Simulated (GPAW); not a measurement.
Consider rock-salt (TiC)1-x(ZrC)x, x = 0.875.

```xyz
16
Lattice="0.0000 4.6535 4.6535 4.6535 0.0000 4.6535 4.6535 4.6535 0.0000" Properties=species:S:1:pos:R:3 pbc="T T T"
Zr    4.6533    0.0026    4.6546
C     2.3689    4.6552    4.6537
Zr    6.9813    6.9821    9.3061
C     4.6552    6.9420    4.6532
Zr    2.3274    0.0010    2.3276
C     4.6527    4.6550    6.9432
Zr    4.6536    2.3281    2.3270
C     6.9782    6.9808    6.9786
Zr    4.6534    2.3301    6.9805
C     2.3259    2.3296    2.3259
Zr    6.9791    4.6562    6.9798
C     4.6516    4.6538    2.3721
Zr    6.9793    6.9816    4.6544
C     4.6547    2.3732    4.6526
Ti    4.6521    4.6518    4.6491
C     6.9427    4.6559    4.6541
```

Absorber: atom 2, with 1 Ti at 2.28 Å, 4 Zr at 2.33 Å and 1 Zr at 2.37 Å (distorted octahedral). Method: GPAW, LDA, excited-electron core hole (neutral cell), 16-atom cell with 6.6 Å between holes, 6×6×6 k points, dipole transitions, Gaussian full width 0.9 eV up to 4 eV, rising linearly to 3.5 eV at 25 eV.

Q: Predict the near-edge structure at the C K edge.

Main maxima up to 24 eV above the zero (height): 4.1 eV (1.87), 9.1 eV (1.62) and 12.8 eV (1.33). A K edge sees empty p states; the first features are C p mixed into the empty d states of the Ti and Zr neighbours, and the broad ones above probably into the cations' higher empty bands. The total-energy difference is 284.86 eV. One term is added: -6.67 eV, since the hole is spin-paired here and a spin-polarised one costs that much less in the free atom (computed apart). The photon energy is then 278.19 eV. The functional leaves an error in such absolute values: in the free atom LDA prices this hole 2.9 eV below PBE (computed apart), and PBE is itself good to a few eV.

The C K spectrum (energy from the lowest empty level; intensity scaled to a mean of 1 over the first 20 eV):

| E (eV) | isotropic | ε ∥ x | ε ∥ y |
| --- | --- | --- | --- |
| -2.00 | 0.00 | 0.00 | 0.00 |
| -1.25 | 0.00 | 0.00 | 0.00 |
| -0.50 | 0.08 | 0.06 | 0.09 |
| 0.25 | 0.61 | 0.52 | 0.65 |
| 1.00 | 0.89 | 0.68 | 0.99 |
| 1.75 | 1.07 | 0.67 | 1.27 |
| 2.50 | 1.31 | 1.24 | 1.34 |
| 3.25 | 1.56 | 2.58 | 1.05 |
| 4.00 | 1.86 | 3.06 | 1.27 |
| 4.75 | 1.55 | 1.56 | 1.55 |
| 5.50 | 0.75 | 0.61 | 0.82 |
| 6.25 | 0.78 | 0.96 | 0.70 |
| 7.00 | 0.94 | 1.02 | 0.90 |
| 7.75 | 1.28 | 1.04 | 1.40 |
| 8.50 | 1.53 | 1.04 | 1.78 |
| 9.25 | 1.62 | 1.06 | 1.90 |
| 10.00 | 1.43 | 1.08 | 1.61 |
| 10.75 | 1.24 | 1.21 | 1.25 |
| 11.50 | 1.21 | 1.43 | 1.10 |
| 12.25 | 1.29 | 1.54 | 1.16 |
| 13.00 | 1.33 | 1.41 | 1.29 |
| 13.75 | 1.14 | 1.07 | 1.18 |
| 14.50 | 0.79 | 0.75 | 0.81 |
| 15.25 | 0.52 | 0.55 | 0.50 |
| 16.00 | 0.42 | 0.47 | 0.39 |
| 16.75 | 0.38 | 0.42 | 0.36 |
| 17.50 | 0.33 | 0.34 | 0.32 |
| 18.25 | 0.29 | 0.30 | 0.28 |
| 19.00 | 0.29 | 0.31 | 0.28 |
| 19.75 | 0.31 | 0.32 | 0.30 |
| 20.50 | 0.33 | 0.34 | 0.32 |
| 21.25 | 0.35 | 0.36 | 0.34 |
| 22.00 | 0.41 | 0.43 | 0.39 |
| 22.75 | 0.51 | 0.54 | 0.49 |
| 23.50 | 0.63 | 0.67 | 0.61 |
| 24.25 | 0.77 | 0.80 | 0.75 |
| 25.00 | 0.91 | 0.93 | 0.90 |
| 25.75 | 1.06 | 1.07 | 1.06 |
| 26.50 | 1.19 | 1.16 | 1.20 |
| 27.25 | 1.24 | 1.17 | 1.27 |
| 28.00 | 1.19 | 1.10 | 1.24 |
| 28.75 | 1.06 | 0.97 | 1.10 |
| 29.50 | 0.88 | 0.83 | 0.90 |

Measured cost of the runs behind these results (GPAW, LDA, Zr7TiC8, 16 atoms, k-mesh 4×4×4, cutoff 500 eV), all on 4 MPI ranks of Arm Neoverse V2, shared host:

| run | spectrum's k-mesh | empty bands | core hole | wall time |
| --- | --- | --- | --- | --- |
| SCF | – | – | – | 2.1 min |
| core-level spectrum | 6×6×6 | 145 | XCH | 14 min |

[Banner, clock and machine lines of the logs are left out without a mark of their own.]

[Logs are printed without paths, hosts, clocks, repeated set-up lines and the standing remarks that a program may print on its own settings, such as how far it seeks lower states.]

[Hosts, paths, dates, database ids (printed as entryN), source tags and the programs' standing remarks are cut or masked in the printed files.]

[Lists of maxima count a maximum above −3 eV only where it reaches 4 % of the highest in the window and stands out from its surroundings by 2 % of it (1.5 % where it reaches 55 %); shoulders and weaker maxima are passed over, and of the rest the first, up to two pre-edge ones and the few strongest are named.]
